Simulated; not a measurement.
**Spin valve Cu(111) / 4 Ni(111) / 7 Cu(111) / 4 Ni(111) / Cu(111) and its spacer series**

Wanted: ballistic GMR of Cu(111) / 4 Ni(111) / 7 Cu(111) / 4 Ni(111) / Cu(111) and its neighbours in thickness.

Calculated with an electronic-structure code; plane-wave DFT, PBE, PAW files, collinear spin; ballistic transport by layer matching (Landauer), zero bias; PAW set soft_1.

## Step 1: The structure

The cell holds 24 atoms: 16 Cu and 8 Ni. Its edges and angles: a = 2.556 Å, b = 2.556 Å, c = 48.861 Å, α = 90.0°, β = 90.0°, γ = 120.0°. It derives from Cu and Ni. Regions: lead, 9 atoms (9 Cu); films, 15 atoms (8 Ni and 7 Cu). The structure is stacked along c, and the current runs across the ab planes.

## Step 2: Parallel, 7-layer spacer

Two magnetic films with parallel starting moments sit in the lead. A narrow smearing and a dense mesh are used since the coupling energy is a small difference of large numbers. Energies from -0.27 to 0.27 eV in steps of 0.036 eV cover the slope of the Fermi function at 300 K, so the program can form a conductance.

e

input.yaml reads:

```yaml
crystal:
  lattice:
    - [2.5561627297, 0.0, 0.0]
    - [-1.2780813649, 2.2137018601, 0.0]
    - [0.0, 0.0, 48.8614241527]
  atoms:
    - { symbol: Cu, position: [0.0, 0.0, 0.0213573199] }
    - { symbol: Cu, position: [0.3333333333, 0.6666666667, 0.0640719596] }
    - { symbol: Cu, position: [0.6666666667, 0.3333333333, 0.1067865993] }
    - { symbol: Cu, position: [0.0, 0.0, 0.149501239] }
    - { symbol: Ni, position: [0.3333333333, 0.6666666667, 0.1906439192], spin: 1.0 }
    - { symbol: Ni, position: [0.6666666667, 0.3333333333, 0.2302146397], spin: 1.0 }
    - { symbol: Ni, position: [0.0, 0.0, 0.2697853603], spin: 1.0 }
    - { symbol: Ni, position: [0.3333333333, 0.6666666667, 0.3093560808], spin: 1.0 }
    - { symbol: Cu, position: [0.6666666667, 0.3333333333, 0.350498761] }
    - { symbol: Cu, position: [0.0, 0.0, 0.3932134007] }
    - { symbol: Cu, position: [0.3333333333, 0.6666666667, 0.4359280404] }
    - { symbol: Cu, position: [0.6666666667, 0.3333333333, 0.4786426801] }
    - { symbol: Cu, position: [0.0, 0.0, 0.5213573199] }
    - { symbol: Cu, position: [0.3333333333, 0.6666666667, 0.5640719596] }
    - { symbol: Cu, position: [0.6666666667, 0.3333333333, 0.6067865993] }
    - { symbol: Ni, position: [0.0, 0.0, 0.6479292794], spin: 1.0 }
    - { symbol: Ni, position: [0.3333333333, 0.6666666667, 0.6875], spin: 1.0 }
    - { symbol: Ni, position: [0.6666666667, 0.3333333333, 0.7270707206], spin: 1.0 }
    - { symbol: Ni, position: [0.0, 0.0, 0.7666414411], spin: 1.0 }
    - { symbol: Cu, position: [0.3333333333, 0.6666666667, 0.8077841212] }
    - { symbol: Cu, position: [0.6666666667, 0.3333333333, 0.850498761] }
    - { symbol: Cu, position: [0.0, 0.0, 0.8932134007] }
    - { symbol: Cu, position: [0.3333333333, 0.6666666667, 0.9359280404] }
    - { symbol: Cu, position: [0.6666666667, 0.3333333333, 0.9786426801] }
magnetization:
  spin_polarized: true
kpoints:
  mp_grid: { grid: [19, 19, 1] }
hamiltonian:
  xc: pbe
  pseudopotentials: { kind: paw, paw: { folder: soft_1 } }
scf:
  occupations: { method: fermi_dirac, width: 0.05 }
output:
  transmission:
    leads: [[0, 1]]
    kmesh: [28, 28]
    e_range: [-0.27, 0.27]
    de: 0.036
  write_potential: true
  write_density: true
  volumetric_format: npy
```

Command:

```bash
> dft run input.yaml --threads 8 --pin off --max-ram 15360MiB --backend cpu --events-out ev --progress --plain --runs-dir out
```

Numbers of over 12 decimals in the logs are rounded to 6 here.

The program printed:

```text
Engine: dft, x86_64-unknown-linux-gnu
Pseudopotentials: kind: paw
Pseudopotential: Cu, paw, valence charge 19, recommended cutoff 420 eV (normal), soft_1/Cu.paw
Pseudopotential: Ni, paw, valence charge 18, recommended cutoff 420 eV (normal), soft_1/Ni.paw
Functional definition: PBE
  parameter kappa = 0.804
  parameter beta = 0.066725
  exchange = pbe_x(kappa = kappa, mu = beta*pi^2/3)
  correlation = pbe_c(beta = beta)
Crystal: 24 atoms, lattice volume = 276.486 Å³
Basis set: ecut = 420 eV, 5533 PW (Γ)
Bands: 274, of which v1, the nominal top of the filled ones, is band 224 counted from 1 (223 counted from 0)
Symmetry: 12 space group operations
Space group: P-3m1 (ITA 164), of the structure as read, at distance tolerance 6.5e-5 Å
Magnetic group: BNS 164.85 (UNI 1315), of the structure as read, at distance tolerance 6.5e-5 Å
k-points: 40 of 361
Non-local potential: Cu, projectors of the file, l = 0: 3, l = 1: 2, l = 2: 3, l = 3: 1
Non-local potential: Ni, projectors of the file, l = 0: 3, l = 1: 2, l = 2: 3, l = 3: 1
PAW form: soft (Blöchl's): semilocal exchange-correlation on the pseudo side does not see the compensation charge
PAW one-centre angular grid: Cu, 590 points (default); XC on 64 Gauss nodes
PAW one-centre angular grid: Ni, 590 points (default); XC on 64 Gauss nodes
Initial density: superposition of atomic densities (chi_scale 0.1, normalization cell)
Starting moments: Σ|m| = 8 μB on 8 of 24 sites
Initial wavefunctions: pseudopotential atomic-orbital guess
Functional: x = pbe(κ = 0.804, μ = 0.219515), c = pbe(β = 0.066725)
SCF iter   1: F=—  HF=-152727.869530 eV  |F-HF|=—  |Δ(HF+E_count)|=         —  Δρ=1.95e-1 (↑1.69e-1 ↓1.95e-1)  dr2=1.17e3  dr2_m=1.28e1  M=0.795 μB ∫|m|=1.022 μB  β_m=0.30  ethr=3.10e-3  ⟨swp⟩=4.8  Hψ=69288  notcnv=0  defer=506
Mixer restart at iter 1: flushing history
preconditioner: auto → Kerker (q_TF=auto, 2.957 Å⁻¹)  [metal: Δε(μ)=0.003 eV  Ē_g=9.189 eV  σ=0.050 eV  W_gap=0.01  n_scr=122 (ndim 8)  ℏωp=35.7 eV  f_vac=0.000  D(μ)=30.37/eV (n_scr^D=386)]
spin=Collinear: Kerker preconditioning applied to the charge; magnetization (m = ρ↑ − ρ↓) channel mixes plain (no charge-response kernel on spin).
SCF iter   2: F=—  HF=-152725.618074 eV  |F-HF|=—  |Δ(HF+E_count)|=    2.25e0  Δρ=3.84e-2 (↑3.84e-2 ↓2.57e-2)  dr2=1.08e2  dr2_m=1.01e0  M=3.348 μB ∫|m|=3.726 μB  β_m=0.30  ethr=3.10e-3  ⟨swp⟩=3.4  Hψ=45848  notcnv=0  defer=2718
SCF iter   3: F=—  HF=-152721.292038 eV  |F-HF|=—  |Δ(HF+E_count)|=    4.33e0  Δρ=7.18e-2 (↑4.20e-2 ↓7.18e-2)  dr2=3.52e2  dr2_m=3.46e0  M=1.294 μB ∫|m|=1.591 μB  β_m=0.13  ethr=3.10e-3  ⟨swp⟩=2.0  Hψ=34374  notcnv=0  defer=2807  recentre
SCF iter   4: F=—  HF=-152723.138240 eV  |F-HF|=—  |Δ(HF+E_count)|=    1.85e0  Δρ=2.36e-2 (↑2.36e-2 ↓2.18e-2)  dr2=1.25e2  dr2_m=5.40e-1  M=2.737 μB ∫|m|=3.068 μB  β_m=0.27  ethr=3.10e-3  ⟨swp⟩=2.0  Hψ=31395  notcnv=0  defer=2828
SCF iter   5: F=—  HF=-152721.139687 eV  |F-HF|=—  |Δ(HF+E_count)|=    2.00e0  Δρ=1.27e-2 (↑1.09e-2 ↓1.27e-2)  dr2=8.87e1  dr2_m=4.99e-2  M=2.340 μB ∫|m|=2.685 μB  β_m=0.28  ethr=3.10e-3  ⟨swp⟩=2.0  Hψ=31719  notcnv=0  defer=2842
SCF iter   6: F=—  HF=-152720.683529 eV  |F-HF|=—  |Δ(HF+E_count)|=   4.56e-1  Δρ=1.36e-2 (↑1.01e-2 ↓1.36e-2)  dr2=6.29e0  dr2_m=1.58e-1  M=3.794 μB ∫|m|=4.322 μB  β_m=0.27  ethr=3.10e-3  ⟨swp⟩=2.8  Hψ=34487  notcnv=0  defer=2843
SCF iter   7: F=—  HF=-152720.551212 eV  |F-HF|=—  |Δ(HF+E_count)|=   1.32e-1  Δρ=1.17e-2 (↑6.21e-3 ↓1.17e-2)  dr2=1.81e0  dr2_m=1.45e-1  M=4.130 μB ∫|m|=4.722 μB  β_m=0.47  ethr=1.40e-3  ⟨swp⟩=2.0  Hψ=23255  notcnv=0  defer=2838
SCF iter   8: F=—  HF=-152720.591694 eV  |F-HF|=—  |Δ(HF+E_count)|=   4.05e-2  Δρ=1.18e-2 (↑9.23e-3 ↓1.18e-2)  dr2=8.70e-1  dr2_m=4.24e-2  M=4.469 μB ∫|m|=5.198 μB  β_m=0.41  ethr=4.04e-4  ⟨swp⟩=2.2  Hψ=29379  notcnv=0  defer=2832
SCF iter   9: F=—  HF=-152720.481498 eV  |F-HF|=—  |Δ(HF+E_count)|=   1.10e-1  Δρ=2.85e-3 (↑2.85e-3 ↓1.15e-3)  dr2=7.86e-2  dr2_m=4.91e-3  M=4.331 μB ∫|m|=5.091 μB  β_m=0.55  ethr=1.94e-4  ⟨swp⟩=2.1  Hψ=34050  notcnv=0  defer=2813
[...]
SCF iter  15: F=—  HF=-152720.485718 eV  |F-HF|=—  |Δ(HF+E_count)|=   4.41e-5  Δρ=1.08e-4 (↑6.87e-5 ↓1.08e-4)  dr2=1.71e-4  dr2_m=4.94e-6  M=4.427 μB ∫|m|=5.218 μB  β_m=0.52  ethr=2.41e-7  ⟨swp⟩=1.0  Hψ=22046  notcnv=0  defer=2813
SCF iter  16: F=—  HF=-152720.485724 eV  |F-HF|=—  |Δ(HF+E_count)|=   5.29e-6  Δρ=7.93e-5 (↑5.71e-5 ↓7.93e-5)  dr2=1.52e-4  dr2_m=3.37e-6  M=4.425 μB ∫|m|=5.217 μB  β_m=0.52  ethr=3.82e-8  ⟨swp⟩=1.4  Hψ=22133  notcnv=0  defer=2813
SCF iter  17: F=—  HF=-152720.485726 eV  |F-HF|=—  |Δ(HF+E_count)|=   2.74e-6  Δρ=9.64e-5 (↑3.87e-5 ↓9.64e-5)  dr2=1.04e-4  dr2_m=3.47e-6  M=4.424 μB ∫|m|=5.216 μB  β_m=0.41  ethr=3.39e-8  ⟨swp⟩=1.0  Hψ=21920  notcnv=0  defer=2813
SCF iter  18: F=—  HF=-152720.485724 eV  |F-HF|=—  |Δ(HF+E_count)|=   1.83e-6  Δρ=1.53e-5 (↑1.07e-5 ↓1.53e-5)  dr2=1.03e-5  dr2_m=5.95e-8  M=4.426 μB ∫|m|=5.217 μB  β_m=0.51  ethr=2.33e-8  ⟨swp⟩=1.0  Hψ=21920  notcnv=0  defer=2813
SCF iter  19: F=—  HF=-152720.485725 eV  |F-HF|=—  |Δ(HF+E_count)|=   4.84e-7  Δρ=1.46e-5 (↑1.15e-5 ↓1.46e-5)  dr2=7.68e-6  dr2_m=6.76e-8  M=4.425 μB ∫|m|=5.217 μB  β_m=0.47  ethr=2.30e-9  ⟨swp⟩=1.7  Hψ=22824  notcnv=0  defer=2813
SCF iter  20: F=—  HF=-152720.485725 eV  |F-HF|=—  |Δ(HF+E_count)|=   1.36e-7  Δρ=1.64e-5 (↑9.67e-6 ↓1.64e-5)  dr2=2.99e-6  dr2_m=1.66e-7  M=4.425 μB ∫|m|=5.217 μB  β_m=0.50  ethr=1.72e-9  ⟨swp⟩=1.0  Hψ=21920  notcnv=0  defer=2813
SCF iter  21: F=—  HF=-152720.485725 eV  |F-HF|=—  |Δ(HF+E_count)|=   2.86e-8  Δρ=1.15e-5 (↑6.92e-6 ↓1.15e-5)  dr2=1.47e-6  dr2_m=1.01e-7  M=4.425 μB ∫|m|=5.217 μB  β_m=0.70  ethr=6.68e-10  ⟨swp⟩=1.0  Hψ=21920  notcnv=0  defer=2813
SCF iter  22: F=—  HF=-152720.485725 eV  |F-HF|=—  |Δ(HF+E_count)|=   4.32e-8  Δρ=8.35e-6 (↑4.89e-6 ↓8.35e-6)  dr2=5.79e-7  dr2_m=1.77e-8  M=4.426 μB ∫|m|=5.217 μB  β_m=0.52  ethr=3.28e-10  ⟨swp⟩=2.0  Hψ=25576  notcnv=0  defer=2813
SCF iter  23: F=—  HF=-152720.485725 eV  |F-HF|=—  |Δ(HF+E_count)|=   4.20e-8  Δρ=4.14e-6 (↑2.04e-6 ↓4.14e-6)  dr2=6.81e-8  dr2_m=9.28e-9  M=4.426 μB ∫|m|=5.217 μB  β_m=0.47  ethr=1.29e-10  ⟨swp⟩=2.0  Hψ=25466  notcnv=0  defer=2813
SCF iter  24: F=-152720.485725 eV  HF=-152720.485725 eV  |F-HF|=5.10e-8  |Δ(HF+E_count)|=   4.60e-9  Δρ=2.14e-6 (↑9.12e-7 ↓2.14e-6)  dr2=5.28e-8  dr2_m=1.54e-9  M=4.426 μB ∫|m|=5.217 μB  ethr=1.52e-11  ⟨swp⟩=8.2  Hψ=97898  notcnv=0
SCF 1 converged in 24 iterations: F = -152720.485725 eV  dr2 = 5.28e-8
  greatest PAW one-centre occupation: 1.001 electrons in one spin orbital (limit 2), on the Ni atom at site 16 (counted from 0), in its partial waves of l = 1
transmission: 1104 of 11040 steps passed
transmission: 2208 of 11040 steps passed
[...]
transmission: 11040 of 11040 steps passed
SCF converged after 24 iterations
Magnetization: 4.4255 μB (226.2128 up, 221.7872 down)
Absolute magnetization: 5.2363 μB (∫|ρ↑−ρ↓|, with the PAW one-centre terms)
Spin contamination: 0.1976 ħ² per cell (⟨S²⟩ above its minimum at these occupations)
Per-site moments (μB) at R_I (Å): [(-3.5505488677307434e-5, 1.054417), (-0.00205984, 1.054417), (-0.00336877, 1.054417), (-0.00282062, 1.028710), (0.501712, 1.003346), (0.687420, 1.003346), (0.687995, 1.003346), (0.504551, 1.003346), (-0.00213505, 1.028710), (-0.00223233, 1.054417), (-0.00128436, 1.054417), (0.00162996, 1.054417), (-0.00128436, 1.054417), (-0.00223233, 1.054417), (-0.00213505, 1.028710), (0.504551, 1.003346), (0.687995, 1.003346), (0.687420, 1.003346), (0.501712, 1.003346), (-0.00282062, 1.028710), (-0.00336877, 1.054417), (-0.00205984, 1.054417), (-3.5505488678111865e-5, 1.054417), (-0.00110479, 1.054417)]
Free energy (F): -152720.485725 eV
Harris-Foulkes:  -152720.485725 eV  (|F-HF|=5.10e-8)
Internal energy: -152720.335878 eV  (E = F + TS)
E sigma→0 (E₀):  -152720.410801 eV
Entropy (-TS):   -0.149847 eV (-6.244 meV/atom)
Fermi energy:    16.802513 eV
--- Per-component energies (eV) ---
  E_band       = -8200.519808
  E_kinetic    = 6902.860308
  E_local      = -94204.845252  (includes V_loc(G=0)·N_el)
  E_nonlocal   = 13294.183189
  E_hartree    = 42520.726706
  E_xc         = -2006.883389
  E_vxc        = -2590.485521  (∫ρ·V_xc dr)
  E_paw        = -42288.119878  (= ΣΔE_a)
  E_vpaw       = -16643.703296  (= ΣTr[D̂ρ^β])
  E_aug_tail   = 0.023004  (compensation charges beyond the density's cutoff)
  E_ewald      = -76938.280567
  E_smearing   = -0.149847  (= −TS)
  E_closure    = 0.000000  (closes the sum)
  Σ components = -152720.485725   (vs F -152720.485725, Δ=0.00e0)
--- Band table (eV; the first three rows and the last of 80) ---
  k-point 0 ↑: bands = [... 220 lower, 15.2218, 15.5684, 15.5684, 15.5684, 15.5684, 15.6046, 15.6046, 15.6046, ... 46 higher]
  k-point 1 ↑: bands = [... 220 lower, 15.5051, 15.5242, 15.5242, 15.5372, 15.5648, 15.6494, 15.6494, 15.6715, ... 46 higher]
  k-point 2 ↑: bands = [... 220 lower, 15.4880, 15.4880, 15.5034, 15.5276, 15.6455, 15.6988, 15.6988, 15.7466, ... 46 higher]
  k-point 39 ↓: bands = [... 220 lower, 19.5813, 19.8384, 19.9235, 20.2387, 20.2449, 20.4390, 20.4625, 20.5415, ... 46 higher]
--- Transmission ---
  basis      : 55 plane waves across, 69 finite elements along
  points     : 80, standing for a mesh of 28 x 28
  filling    : by the input's occupations and mesh, since the crystals that have channels conduct as metals do. If one of these is a semiconductor, that mesh has misplaced its level
  energies   : 16 from -0.270000 to 0.270000 eV about the Fermi level, 0.036000 eV apart; the leads are filled to 0.000000 eV, and channels, transmission and decay are at 0.018000 eV
  crystal 0  : Cu1, at the sites [0, 1], period 2.0871 Å, over 18.78 Å; its Hamiltonian steps by up to 8.7 meV
    offset         : up to 0.0000 Å between an atom of the period and one for which it stands
    filled         : 23.0 meV over the level at which it is neutral
    channels       : 7.844388e-1 up, 7.844388e-1 down
    conductance    : 1.0793e15 S/m² at 300 K; may be off by some 0.0 % by where its bands' edges are placed, 3.5 % from the k-mesh, 0.3 % from the distance to neutral
    slowest decay  : 0.0472 /Å at (0.0714, 0.0357)
  junction   : crystal 0 to crystal 0, -0.70 to 46.08 Å
    transmission   : 5.713457e-1 up, 5.734250e-1 down
    conductance    : 7.8502e14 S/m² at 300 K (8.0265e14 on every other point, 7.8521e14 on every other energy)
    error estimate : 0.0 % from the energy spacing and 0.8 % from band edges of the leads and from resonances (wavevectors taken as independent; lower de), 2.6 % from the k-mesh, 6.3 % from the steps of its leads' Hamiltonians or their offsets (lay more layers), 0.4 % from the distance to neutral
    resistance     : 3.4713e-4 Ω µm² beyond half of each lead's own
```

Elapsed: 4.8 min, on 8 threads of Intel Xeon at 2.70GHz, shared host; peak memory 5.9 GiB; 32 min of CPU time.

Numbers from this step:

* free energy: -152720.4857 eV
* energy at zero smearing: -152720.4108 eV
* Fermi energy: 16.80 eV
* magnetization: 4.426 μB
* absolute magnetization: 5.236 μB
* cell area: 5.659 Å²
* step of the lead's potential: 8.7 meV
* ballistic conductance of the lead: 1.08e15 S/m²
* estimated errors of the lead's conductance: 0, 3.5, 0.3 % (band edges, k-mesh, distance from neutral)
* lead conductance per cell: 0.7882 G₀
* conductance of the junction: 7.85e14 S/m²
* junction conductance per cell: 0.5733 G₀
* estimated errors of the junction's conductance: 0, 0.8, 2.6, 6.3, 0.4 % (energy step, band edges, k-mesh, leads' steps, distance from neutral)
* area resistance that the stack adds (contact term taken off, spin by spin): 0.3471 fΩ m²

Per spin. The transmission, zone mean by energy, zero at the Fermi level:

```csv
energy (eV),T up,T down
-0.270,0.537,0.444
-0.234,0.550,0.466
-0.198,0.549,0.487
-0.162,0.532,0.535
-0.126,0.542,0.473
-0.090,0.560,0.523
-0.054,0.591,0.563
-0.018,0.574,0.591
0.018,0.571,0.573
0.054,0.584,0.560
0.090,0.595,0.528
0.126,0.604,0.490
0.162,0.602,0.471
0.198,0.614,0.473
0.234,0.630,0.522
0.270,0.630,0.464
```

Per spin. Table of open channels, zone mean, lead up = lead down by energy, zero at the Fermi level:

```
energy (eV)  open channels, zone mean, lead up = lead down
     -0.270                                          0.784
     -0.234                                          0.784
     -0.198                                          0.784
     -0.162                                          0.784
     -0.126                                          0.800
     -0.090                                          0.800
     -0.054                                          0.800
     -0.018                                          0.784
      0.018                                          0.784
      0.054                                          0.784
      0.090                                          0.800
      0.126                                          0.800
      0.162                                          0.792
      0.198                                          0.807
      0.234                                          0.838
      0.270                                          0.838
```

Transmission over k1 and k2. At -0.0180 eV from the Fermi level (the log's summary may quote the solved energy on the other side of it), spin up.

log10 of the mean of each cell; the least values stand at a floor. Values, 12 rows by 16 columns:
```
-0.1 -0.1 -0.2 -0.3 -0.3 -0.3 -0.2  0.0 -0.1 -0.4 -2.9 -6.0 -6.0 -6.0 -5.3 -2.1
-0.9 -0.1  0.0  0.0  0.0  0.0  0.0  0.0  0.0 -0.1 -1.1 -4.7 -6.0 -6.0 -6.0 -6.0
-3.6 -0.1  0.0  0.0  0.0  0.0  0.0  0.0  0.0  0.0 -0.1 -0.8 -4.9 -6.0 -6.0 -6.0
-3.5 -0.1  0.0  0.0  0.0 -0.1 -0.1 -0.1 -0.1  0.0  0.0  0.0 -0.5 -1.8 -4.4 -6.0
-0.6 -0.1  0.0  0.0 -0.1 -0.1 -0.4 -1.0 -0.3 -0.1  0.0  0.0  0.0 -0.2 -0.6 -1.1
-0.1  0.0  0.0  0.0  0.0 -0.1 -0.5 -6.0 -6.0 -0.7 -0.1 -0.1  0.0  0.0  0.0 -0.1
-0.2 -0.2 -0.1  0.0  0.0  0.0 -0.2 -0.8 -1.3 -1.6 -0.4 -0.1  0.0  0.0  0.0 -0.1
-2.3 -2.6 -1.3 -0.3  0.0  0.0  0.0 -0.1 -0.2 -0.3 -0.2 -0.1  0.0  0.0  0.0 -0.4
-4.4 -6.0 -5.5 -4.4 -0.5  0.0  0.0  0.0  0.0 -0.1 -0.1  0.0  0.0  0.0  0.0 -0.4
-3.8 -6.0 -6.0 -6.0 -4.9 -1.0 -0.2  0.0  0.0  0.0  0.0  0.0  0.0  0.0  0.0 -0.4
-1.0 -5.5 -6.0 -6.0 -6.0 -4.1 -0.8  0.0  0.0  0.0  0.0  0.0  0.0  0.0  0.0 -0.1
-0.2 -0.7 -2.4 -4.3 -4.6 -3.8 -1.3 -0.2 -0.1 -0.2 -0.9 -0.9 -0.9 -0.9 -0.3 -0.1
```
Columns: k1 (b1) from -0.5 to 0.464; rows upwards: k2 (b2) from -0.5 to 0.464.

Open channels over k1 and k2. At -0.0180 eV from the Fermi level (the log's summary may quote the solved energy on the other side of it), spin up.

Values, 12 rows by 16 columns, each cell a mean:
```
1.00 1.00 1.00 1.00 1.00 1.00 1.00 1.00 1.00 1.00 0.29 0.00 0.00 0.00 0.06 0.67
1.00 1.00 1.00 1.00 1.00 1.00 1.00 1.00 1.00 1.00 0.73 0.12 0.00 0.00 0.00 0.00
1.00 1.00 1.00 1.00 1.00 1.00 1.00 1.00 1.00 1.00 1.00 0.92 0.24 0.00 0.00 0.00
1.00 1.00 1.00 1.00 1.00 1.00 1.00 1.00 1.00 1.00 1.00 1.00 1.00 0.51 0.04 0.00
1.00 1.00 1.00 1.00 1.00 1.00 0.73 0.29 0.71 0.96 1.00 1.00 1.00 1.00 0.80 0.71
1.00 1.00 1.00 1.00 1.00 1.00 0.53 0.00 0.00 0.37 1.00 1.00 1.00 1.00 1.00 1.00
1.00 1.00 1.00 1.00 1.00 1.00 0.94 0.33 0.08 0.04 0.76 1.00 1.00 1.00 1.00 1.00
0.69 0.29 0.63 1.00 1.00 1.00 1.00 1.00 0.88 0.80 1.00 1.00 1.00 1.00 1.00 1.00
0.57 0.00 0.02 0.39 1.00 1.00 1.00 1.00 1.00 1.00 1.00 1.00 1.00 1.00 1.00 1.00
0.57 0.00 0.00 0.00 0.18 0.84 1.00 1.00 1.00 1.00 1.00 1.00 1.00 1.00 1.00 1.00
0.69 0.04 0.00 0.00 0.00 0.08 0.80 1.00 1.00 1.00 1.00 1.00 1.00 1.00 1.00 1.00
1.00 0.76 0.43 0.43 0.43 0.43 0.84 1.00 1.00 1.00 1.00 1.00 1.00 1.00 1.00 1.00
```
Columns: k1 (b1) from -0.5 to 0.464; rows upwards: k2 (b2) from -0.5 to 0.464.

The lead's potential steps by 8.7 meV from period to period, small in itself. The program estimates the junction's conductance to 2.6 % from the k-mesh, 0.4 % from the leads' distance from neutral and 6.3 % from their steps.

By hand: 1/G − 1/G_lead = 1/0.7850 − 1/1.079 = 0.347 fΩ m² with G in 10¹⁵ S/m².

[end of part 1 of 3]

[Logs are printed without paths, hosts, clocks, repeated set-up lines and the standing remarks that a program may print on its own settings, such as how far it seeks lower states.]

[Hosts, paths, dates, database ids (printed as entryN), source tags and the programs' standing remarks are cut or masked in the printed files.]
